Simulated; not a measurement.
# How many bands does the GW gap of WSTe/WSTe (multilayer of trigonal-prismatic sheets) need?

Aim: see how the G0W0 gap of WSTe/WSTe (multilayer of trigonal-prismatic sheets) on PBE moves with empty bands and screening cutoff, and what each rung costs.

Method: G0W0 on PBE, plane waves, PAW; PAW set soft_1.

**1. The structure**

The cell holds 6 atoms: 2 W, 2 S and 2 Te. Cell: a = 3.325 Å, b = 3.325 Å, c = 43.000 Å, α = 90.0°, β = 90.0°, γ = 120.0°. Regions: layer 1 (WSTe), 3 atoms (1 W, 1 S and 1 Te); layer 2 (WSTe), 3 atoms (1 W, 1 S and 1 Te). Vacuum lies along c.

Coordinates:

```cif
data_structure
_symmetry_space_group_name_H-M 'P 1'
_symmetry_Int_Tables_number 1
_cell_length_a 3.3251
_cell_length_b 3.3251
_cell_length_c 43.0000
_cell_angle_alpha 90.000
_cell_angle_beta 90.000
_cell_angle_gamma 120.000
_cell_volume 411.72
loop_
_atom_site_label
_atom_site_type_symbol
_atom_site_fract_x
_atom_site_fract_y
_atom_site_fract_z
_atom_site_occupancy
W1 W 0.33333 0.66667 0.42967 1
S2 S 0.66667 0.33333 0.46429 1
Te3 Te 0.66667 0.33333 0.38505 1
W4 W 0.66667 0.33333 0.58033 1
S5 S 0.33333 0.66667 0.61495 1
Te6 Te 0.33333 0.66667 0.53566 1
```

The structure was relaxed with PBE-D3(BJ). The runs that relaxed it are not among those shown. Spin-orbit coupling is left out unless a step names it. The Coulomb interaction is cut off across the vacuum.

**2. 201 empty bands, screening to 36 eV**

G0W0 replaces the xc potential by the self-energy, built once from these orbitals. Only a window of levels is corrected, while the sums run over the empty bands that the input names. This step takes PAW set soft_1 files.

The input, input.yaml:

```yaml
crystal:
  lattice:
    - [3.325074579, 0.0, 0.0]
    - [-1.6625372895, 2.8795990548, 0.0]
    - [0.0, 0.0, 43.0]
  atoms:
    - { symbol: W, position: [0.3333333333, 0.6666666667, 0.429670881] }
    - { symbol: S, position: [0.6666666667, 0.3333333333, 0.4642884591] }
    - { symbol: Te, position: [0.6666666667, 0.3333333333, 0.3850485606] }
    - { symbol: W, position: [0.6666666667, 0.3333333333, 0.5803298186] }
    - { symbol: S, position: [0.3333333333, 0.6666666667, 0.6149514394] }
    - { symbol: Te, position: [0.3333333333, 0.6666666667, 0.535655175] }
  periodic: [true, true, false]
kpoints:
  mp_grid: { grid: [6, 6, 1] }
hamiltonian:
  xc: pbe
  pseudopotentials: { kind: paw, paw: { folder: soft_1 } }
scf:
  occupations: { method: fixed }
gw:
  n_empty_bands: 201
  ecut_chi: 36
  qp_bands: [v2, c2]
  qp_kpoints: band_edges
  screening: { model: contour_deformation }
```

The run is started by

```bash
$ dft run input.yaml --threads 4 --pin off --max-ram 17510MiB --backend cpu --events-out ev --progress --plain --runs-dir out
```

Numbers of over 12 decimals in the logs are rounded to 6 here.

What it wrote:

```text
Engine: dft, aarch64-unknown-linux-gnu
Pseudopotentials: kind: paw
Pseudopotential: W, paw, valence charge 14, recommended cutoff 420 eV (normal), soft_1/W.paw
Pseudopotential: S, paw, valence charge 6, recommended cutoff 420 eV (normal), soft_1/S.paw
Pseudopotential: Te, paw, valence charge 16, recommended cutoff 420 eV (normal), soft_1/Te.paw
Functional definition: PBE
  parameter kappa = 0.804
  parameter beta = 0.066725
  exchange = pbe_x(kappa = kappa, mu = beta*pi^2/3)
  correlation = pbe_c(beta = beta)
Crystal: 6 atoms, lattice volume = 411.720 Å³
Basis set: ecut = 420 eV, 8171 PW (Γ)
Bands: 44, of which v1, the nominal top of the filled ones, is band 36 counted from 1 (35 counted from 0)
Symmetry: 6 space group operations
Space group: P3m1 (ITA 156), of the structure as read, at distance tolerance 7.4e-5 Å
k-points: 7 of 36 (time reversal used)
Non-local potential: W, projectors of the file, l = 0: 3, l = 1: 2, l = 2: 2, l = 3: 1
Non-local potential: S, projectors of the file, l = 0: 2, l = 1: 2, l = 2: 1
Non-local potential: Te, projectors of the file, l = 0: 2, l = 1: 2, l = 2: 2, l = 3: 1
PAW form: soft (Blöchl's): semilocal exchange-correlation on the pseudo side does not see the compensation charge
PAW one-centre angular grid: W, 590 points (default); XC on 64 Gauss nodes
PAW one-centre angular grid: S, 110 points (default); XC on 64 Gauss nodes
PAW one-centre angular grid: Te, 590 points (default); XC on 64 Gauss nodes
Initial density: superposition of atomic densities (neutral atoms: chi_scale 0, normalization atom)
Initial wavefunctions: pseudopotential atomic-orbital guess
Functional: x = pbe(κ = 0.804, μ = 0.219515), c = pbe(β = 0.066725)
SCF iter   1: F=—  HF=-36539.205767 eV  |F-HF|=—  |Δ(HF+E_count)|=         —  Δρ=2.03e-2  dr2=7.33e0  ethr=3.10e-3  ⟨swp⟩=6.9  Hψ=1579  notcnv=0  defer=34
preconditioner: auto → Resta (q_TF=auto, 2.040 Å⁻¹)  ε∞=2.8  [insulator: Δε(μ)=1.025 eV  Ē_g=8.214 eV  n_scr=26 (ndim 8)  ℏωp=11.0 eV  f_vac=0.679  ε∞_Penn≈2.8  vacuum switching on, ρ_ref=4.9e-3 e/Å³]
SCF iter   2: F=—  HF=-36543.195167 eV  |F-HF|=—  |Δ(HF+E_count)|=    3.99e0  Δρ=3.83e-2  dr2=4.70e2  ethr=3.10e-3  ⟨swp⟩=6.4  Hψ=961  notcnv=0  defer=36  recentre
SCF iter   3: F=—  HF=-36539.033953 eV  |F-HF|=—  |Δ(HF+E_count)|=    4.16e0  Δρ=1.81e-2  dr2=6.73e0  ethr=3.10e-3  ⟨swp⟩=5.0  Hψ=760  notcnv=0  defer=39
SCF iter   4: F=—  HF=-36538.797427 eV  |F-HF|=—  |Δ(HF+E_count)|=   2.37e-1  Δρ=1.61e-2  dr2=4.63e0  ethr=3.10e-3  ⟨swp⟩=1.4  Hψ=387  notcnv=0  defer=35
SCF iter   5: F=—  HF=-36538.339827 eV  |F-HF|=—  |Δ(HF+E_count)|=   4.58e-1  Δρ=9.72e-3  dr2=7.45e-1  ethr=3.10e-3  ⟨swp⟩=3.4  Hψ=514  notcnv=0  defer=40
SCF iter   6: F=—  HF=-36538.213123 eV  |F-HF|=—  |Δ(HF+E_count)|=   1.27e-1  Δρ=2.95e-3  dr2=3.18e-2  ethr=1.03e-3  ⟨swp⟩=3.7  Hψ=634  notcnv=0  defer=42
SCF iter   7: F=—  HF=-36538.217823 eV  |F-HF|=—  |Δ(HF+E_count)|=   4.70e-3  Δρ=1.41e-3  dr2=1.12e-2  ethr=4.42e-5  ⟨swp⟩=3.6  Hψ=681  notcnv=0  defer=42
SCF iter   8: F=—  HF=-36538.216764 eV  |F-HF|=—  |Δ(HF+E_count)|=   1.06e-3  Δρ=6.81e-4  dr2=8.18e-3  ethr=1.56e-5  ⟨swp⟩=4.6  Hψ=698  notcnv=0  defer=42
SCF iter   9: F=—  HF=-36538.216574 eV  |F-HF|=—  |Δ(HF+E_count)|=   1.90e-4  Δρ=3.54e-4  dr2=1.00e-3  ethr=1.14e-5  ⟨swp⟩=3.7  Hψ=467  notcnv=0  defer=42
SCF iter  10: F=—  HF=-36538.216375 eV  |F-HF|=—  |Δ(HF+E_count)|=   1.99e-4  Δρ=1.60e-4  dr2=1.84e-4  ethr=1.39e-6  ⟨swp⟩=3.7  Hψ=640  notcnv=0  defer=42
SCF iter  11: F=—  HF=-36538.216399 eV  |F-HF|=—  |Δ(HF+E_count)|=   2.40e-5  Δρ=8.99e-5  dr2=1.06e-4  ethr=2.56e-7  ⟨swp⟩=3.1  Hψ=608  notcnv=0  defer=41
SCF iter  12: F=—  HF=-36538.216396 eV  |F-HF|=—  |Δ(HF+E_count)|=   2.93e-6  Δρ=4.03e-5  dr2=1.39e-5  ethr=1.48e-7  ⟨swp⟩=2.9  Hψ=439  notcnv=0  defer=40
SCF iter  13: F=—  HF=-36538.216396 eV  |F-HF|=—  |Δ(HF+E_count)|=   1.95e-7  Δρ=1.38e-5  dr2=3.00e-6  ethr=1.93e-8  ⟨swp⟩=3.6  Hψ=694  notcnv=0  defer=41
SCF iter  14: F=—  HF=-36538.216396 eV  |F-HF|=—  |Δ(HF+E_count)|=   1.29e-7  Δρ=5.62e-6  dr2=7.68e-7  ethr=4.17e-9  ⟨swp⟩=2.9  Hψ=484  notcnv=0  defer=41
SCF iter  15: F=—  HF=-36538.216396 eV  |F-HF|=—  |Δ(HF+E_count)|=   3.62e-8  Δρ=2.66e-6  dr2=1.06e-7  ethr=1.07e-9  ⟨swp⟩=2.9  Hψ=432  notcnv=0  defer=41
SCF iter  16: F=-36538.216396 eV  HF=-36538.216396 eV  |F-HF|=1.59e-8  |Δ(HF+E_count)|=   3.18e-9  Δρ=1.29e-6  dr2=2.56e-8  ethr=1.39e-10  ⟨swp⟩=21.1  Hψ=1792  notcnv=0
SCF 1 converged in 16 iterations: F = -36538.216396 eV  dr2 = 2.56e-8
  greatest PAW one-centre occupation: 0.999 electrons in one spin orbital (limit 2), on the W atom at site 3 (counted from 0), in its partial waves of l = 0
NSCF: frozen V_eff on 7 k-points
G₀W₀ screening: q 1/7
[... further progress lines ...]
SCF converged after 16 iterations
Free energy (F): -36538.216396 eV
Harris-Foulkes:  -36538.216396 eV  (|F-HF|=1.59e-8)
Internal energy: -36538.216396 eV  (E = F + TS)
E sigma→0 (E₀):  -36538.216396 eV
Fermi energy:    -4.407245 eV
--- Per-component energies (eV) ---
  E_band       = -2037.978386
  E_kinetic    = 1403.209137
  E_local      = -333678.334109  (includes V_loc(G=0)·N_el)
  E_nonlocal   = 152.171366
  E_hartree    = 166028.318032
  E_xc         = -958.812041
  E_vxc        = -833.195580  (∫ρ·V_xc dr)
  E_paw        = -27716.796534  (= ΣΔE_a)
  E_vpaw       = -1138.426118  (= ΣTr[D̂ρ^β])
  E_aug_tail   = 0.000470  (compensation charges beyond the density's cutoff)
  E_ewald      = 158232.027283
  E_smearing   = -0.000000  (= −TS)
  E_closure    = -0.000000  (closes the sum)
  Σ components = -36538.216396   (vs F -36538.216396, Δ=0.00e0)
--- Band table (eV; the first three rows and the last of 7) ---
  k-point 0: bands = [... 32 lower, -5.2775, -5.2775, -5.1923, -4.4072, -2.9125 (-2.9124°), -2.9125 (-2.9124°), -2.0132 (-2.0148°), -1.8018 (-1.8018°), ... 4 higher]
  k-point 1: bands = [... 32 lower, -6.1002, -5.6507, -5.5343, -4.7248, -3.5001, -2.9218, -2.8160, -2.2127 (-2.2127°), ... 4 higher]
  k-point 2: bands = [... 32 lower, -6.4994, -6.4333, -5.5085, -5.3129, -3.9982, -3.3976, -2.8170, -2.2123, ... 4 higher]
  k-point 6: bands = [... 32 lower, -7.6665, -6.6532, -5.8910, -4.7371, -4.1997, -3.2548, -3.0153, -2.2752, ... 4 higher]
  ° read free of the cell's end (the report's vacuum.weakly_bound_levels)
--- G₀W₀: contour deformation, 8 samples at zero and on the imaginary axis and 1 off it, 36 q-points, 201 empty bands' worth ---
  eigenvalues of the whole cell's RPA ε∞ on this k-mesh (on a slab, of 1 + 4πα/V) = 1.2645, 5.9839, 5.9839; static W/v taken at q = 0 is 0.322344
  gw.qp_kpoints: band_edges: 7 of 7 stored k-points solved, in 1 pass; an edge of the gap read off the rows below is read off those points alone
    ik  band        ε_KS         Σx   Σc(E_QP)       V_xc       Z   E_QP_lin       E_QP  E_QP is
     0    35     -5.1923   -18.1325     1.2921   -17.1158  0.7467    -4.9185    -4.9170  root
     0    36     -4.4072   -18.0021     1.1453   -17.1115  0.7361    -4.1539    -4.1526  root
     0    37     -2.9125   -13.8291    -3.5080   -18.2076  0.7359    -2.0157    -2.0420  root
     0    38     -2.9125   -13.8291    -3.5080   -18.2076  0.7359    -2.0157    -2.0420  root
     1    35     -5.5343   -19.2877     1.5989   -18.0015  0.7368    -5.2236    -5.2215  root
     1    36     -4.7248   -18.3465     1.4982   -17.0889  0.7316    -4.4856    -4.4842  root
     1    37     -3.5001   -12.7403    -3.2063   -16.7064  0.7491    -2.7214    -2.7403  root
     1    38     -2.9218   -13.9462    -3.4280   -18.2074  0.7323    -2.0628    -2.0886  root
     2    35     -5.5085   -18.1335     1.8317   -16.4831  0.7223    -5.3282    -5.3272  root
     2    36     -5.3129   -18.3591     1.6969   -16.9030  0.7464    -5.0737    -5.0721  root
     2    37     -3.9982   -13.2002    -3.3188   -17.2460  0.7449    -3.2548    -3.2713  root
     2    38     -3.3976   -14.9324    -3.5118   -19.2915  0.7325    -2.5236    -2.5503  root
     3    35     -5.3883   -17.6317     1.8127   -15.9436  0.7293    -5.2644    -5.2638  root
     3    36     -5.0917   -17.5502     1.7577   -15.9861  0.7557    -4.8990    -4.8980  root
     3    37     -3.5051   -12.4662    -3.6506   -16.7992  0.7386    -2.8061    -2.8228  root
     3    38     -3.3220   -16.3283    -3.9168   -21.1548  0.7192    -2.3821    -2.4123  root
     4    35     -6.0956   -18.4811     1.6738   -17.0363  0.7382    -5.8678    -5.8667  root
     4    36     -4.9195   -18.6374     1.5552   -17.3511  0.7348    -4.6520    -4.6506  root
     4    37     -4.2529   -13.3657    -2.9690   -17.0519  0.7504    -3.5199    -3.5358  root
     4    38     -3.3880   -14.0029    -3.6308   -18.4453  0.7367    -2.5519    -2.5764  root
     5    35     -6.0794   -18.0881     1.4138   -16.9053  0.7401    -5.8495    -5.8484  root
     5    36     -4.9401   -17.8840     1.2919   -16.8362  0.7387    -4.6975    -4.6961  root
     5    37     -3.9116   -13.7815    -3.2834   -17.8004  0.7408    -3.1589    -3.1762  root
     5    38     -3.1322   -15.5742    -3.9730   -20.4241  0.7186    -2.2254    -2.2552  root
     6    35     -5.8910   -17.7871     0.8807   -17.1685  0.7409    -5.6306    -5.6290  root
     6    36     -4.7371   -17.5940     0.8238   -17.0488  0.7417    -4.4599    -4.4584  root
     6    37     -4.1997   -15.2918    -3.2777   -19.4043  0.7367    -3.3432    -3.3649  root
     6    38     -3.2548   -13.1058    -3.4531   -17.2888  0.7444    -2.5065    -2.5249  root
```

The job ended after 1.8 min (4 threads of Arm Neoverse V2, shared host; peak memory 2.3 GiB).

Numbers from this step:

| Property | Result |
| --- | --- |
| bands summed | 237 |
| plane waves in the screening matrix | 217 |
| q-points in the mesh | 36 |
| G0W0 gap on the mesh | 0.6167 eV |
| k of the valence top | 0, 0, 0 |
| k of the conduction bottom | 0.1667, 0.1667, 0 |
| starting gap on the mesh | 0.1543 eV |
| Z at the valence top | 0.7361 |
| Z at the conduction bottom | 0.7504 |
| least direct G0W0 gap on the computed points | 1.094 eV |

The gap on the mesh goes from 0.15 eV to 0.62 eV, a correction of +0.46 eV. Between the two edge states, bare exchange in place of the xc potential would open the gap by 4.58 eV, and correlation takes back 4.11 eV.

**3. 489 empty bands, screening to 65 eV**

Another rung: the empty bands reach about as high as the screening cutoff, so the two stay in balance.

Changes to input.yaml since step 2:

```diff
@@ -20,5 +20,6 @@
   occupations: { method: fixed }
+  convergence: { dr2_threshold: 1.0e-10 }
 gw:
-  n_empty_bands: 201
-  ecut_chi: 36
+  n_empty_bands: 489
+  ecut_chi: 65.0
   qp_bands: [v2, c2]
```

What it wrote:

```text
[...]
Crystal: 6 atoms, lattice volume = 411.720 Å³
Basis set: ecut = 420 eV, 8171 PW (Γ)
Bands: 44, of which v1, the nominal top of the filled ones, is band 36 counted from 1 (35 counted from 0)
[... 1 set-up line as in the run before ...]
[...]
k-points: 7 of 36 (time reversal used)
[...]
SCF iter   1: F=—  HF=-36539.205767 eV  |F-HF|=—  |Δ(HF+E_count)|=         —  Δρ=2.03e-2  dr2=7.33e0  ethr=3.10e-3  ⟨swp⟩=6.9  Hψ=1579  notcnv=0  defer=34
[...]
SCF iter  19: F=-36538.216396 eV  HF=-36538.216396 eV  |F-HF|=5.82e-11  |Δ(HF+E_count)|=  5.82e-11  Δρ=1.00e-7  dr2=5.32e-11  ethr=1.00e-12  ⟨swp⟩=20.9  Hψ=2330  notcnv=0
SCF 1 converged in 19 iterations: F = -36538.216396 eV  dr2 = 5.32e-11
[...]
NSCF: frozen V_eff on 7 k-points
G₀W₀ screening: q 1/7
[... further progress lines ...]
SCF converged after 19 iterations
Free energy (F): -36538.216396 eV
[...]
Internal energy: -36538.216396 eV  (E = F + TS)
E sigma→0 (E₀):  -36538.216396 eV
Fermi energy:    -4.407034 eV
[...]
--- Band table (eV; the first three rows and the last of 7) ---
  k-point 0: bands = [... 32 lower, -5.2773, -5.2773, -5.1922, -4.4070, -2.9123 (-2.9123°), -2.9123 (-2.9123°), -2.0132 (-2.0148°), -1.8017 (-1.8017°), ... 4 higher]
  k-point 1: bands = [... 32 lower, -6.1001, -5.6505, -5.5340, -4.7246, -3.5001, -2.9217, -2.8158, -2.2125 (-2.2125°), ... 4 higher]
  k-point 2: bands = [... 32 lower, -6.4994, -6.4331, -5.5083, -5.3127, -3.9981, -3.3975, -2.8168, -2.2121, ... 4 higher]
  k-point 6: bands = [... 32 lower, -7.6664, -6.6530, -5.8909, -4.7368, -4.1996, -3.2547, -3.0151, -2.2751, ... 4 higher]
  ° read free of the cell's end (the report's vacuum.weakly_bound_levels)
[...]
0    35     -5.1922   -18.1325     0.9704   -17.1158  0.7390    -5.2385    -5.2385  root
     0    36     -4.4070   -18.0021     0.8475   -17.1115  0.7282    -4.4502    -4.4502  root
     0    37     -2.9123   -13.8291    -3.8309   -18.2076  0.7270    -2.3549    -2.3647  root
     0    38     -2.9123   -13.8291    -3.8309   -18.2076  0.7270    -2.3549    -2.3647  root
     1    35     -5.5340   -19.2877     1.2642   -18.0015  0.7289    -5.5561    -5.5559  root
     1    36     -4.7246   -18.3465     1.1997   -17.0889  0.7232    -4.7826    -4.7824  root
     1    37     -3.5001   -12.7403    -3.5191   -16.7064  0.7415    -3.0477    -3.0531  root
     1    38     -2.9217   -13.9462    -3.7607   -18.2074  0.7229    -2.4125    -2.4212  root
[...]
6    35     -5.8909   -17.7871     0.5784   -17.1685  0.7340    -5.9312    -5.9312  root
     6    36     -4.7368   -17.5940     0.5162   -17.0488  0.7355    -4.7659    -4.7658  root
     6    37     -4.1996   -15.2918    -3.6052   -19.4043  0.7279    -3.6859    -3.6924  root
     6    38     -3.2547   -13.1059    -3.7381   -17.2888  0.7372    -2.8037    -2.8099  root
```

Elapsed: 9 min, on 4 threads; peak memory 5.6 GiB.

This step gave:

```yaml
bands_summed: 525
plane_waves_in_the_screening_matrix: 489
q_points_in_the_mesh: 36
g0w0_gap_on_the_mesh: 0.6198 eV
k_of_the_valence_top: 0, 0, 0
k_of_the_conduction_bottom: 0.1667, 0.1667, 0
starting_gap_on_the_mesh: 0.1542 eV
z_at_the_valence_top: 0.7282
z_at_the_conduction_bottom: 0.7439
least_direct_g0w0_gap_on_the_computed_points: 1.073 eV
```

Against the run with 6×6×1 mesh, 201 empty bands, screening to 36 eV, PAW set soft_1 files, the gap moves by +0.003 eV.

**4. The runs together**

Times are wall times on 4 threads of Arm Neoverse V2, shared host, good to a factor of about two.

| mesh | files | frequency | bands summed | cutoff (eV) | start (eV) | G0W0 (eV) | time | host memory (GiB) |
| --- | --- | --- | --- | --- | --- | --- | --- | --- |
| 6×6×1 | PAW set soft_1 | contour deformation | 237 | 36 | 0.154 | 0.617 | 1.8 min | 2.3 |
| 6×6×1 | PAW set soft_1 | contour deformation | 525 | 65 | 0.154 | 0.620 | 9 min | 5.6 |

How the two edges are built up, in eV (the quasiparticle level is the starting level plus Σx plus Σc less Vxc):

| run | edge | start | Σx | Σc | Vxc | Z | QP |
| --- | --- | --- | --- | --- | --- | --- | --- |
| 237 bands | valence top | -4.41 | -18.00 | 1.15 | -17.11 | 0.74 | -4.15 |
| 237 bands | conduction bottom | -4.25 | -13.37 | -2.97 | -17.05 | 0.75 | -3.54 |
| 525 bands | valence top | -4.41 | -18.00 | 0.85 | -17.11 | 0.73 | -4.45 |
| 525 bands | conduction bottom | -4.25 | -13.37 | -3.26 | -17.05 | 0.74 | -3.83 |

**5. What came out**

```json
{
 "237 bands, 36 eV": "0.617 eV",
 "525 bands, 65 eV": "0.620 eV",
 "estimated limit in bands and cutoff": "0.62 eV",
 "mesh and start": "6×6×1, PBE"
}
```

A line in one over the bands through the two rungs gives 0.62 eV, +0.002 eV from the top rung; with two points alone it is an unchecked estimate. The rungs stand 0.01 eV (237 bands) and 0.00 eV (525 bands) from it. From 237 to 525 bands the gap moves by +0.003 eV while the time grows 5.0-fold. Σc changes by −0.30 eV at the valence top and −0.29 eV at the conduction bottom, so the levels themselves move more than the gap between them. With atoms this heavy and so narrow a gap, spin-orbit coupling can invert the bands. These scalar-relativistic gaps are then model values, not to be set against experiment, and a spin-orbit change taken from DFT can't simply be added. The mesh in the plane is coarse for a sheet; gap and any exciton binding can still move on denser ones.

[Paths, hosts, dates, memory and timing lines, banners, echoed tables and standing remarks are left out of the program output.]

[Logs are printed without paths, hosts, clocks, repeated set-up lines and the standing remarks that a program may print on its own settings, such as how far it seeks lower states.]

[Runs of the session that timed out or met a known fault of the program may be left out.]

[Cells called generated may have been cut or substituted from an entry of the Crystallography Open Database or the Materials Project.]

[Hosts, paths, dates, database ids (printed as entryN), source tags and the programs' standing remarks are cut or masked in the printed files.]
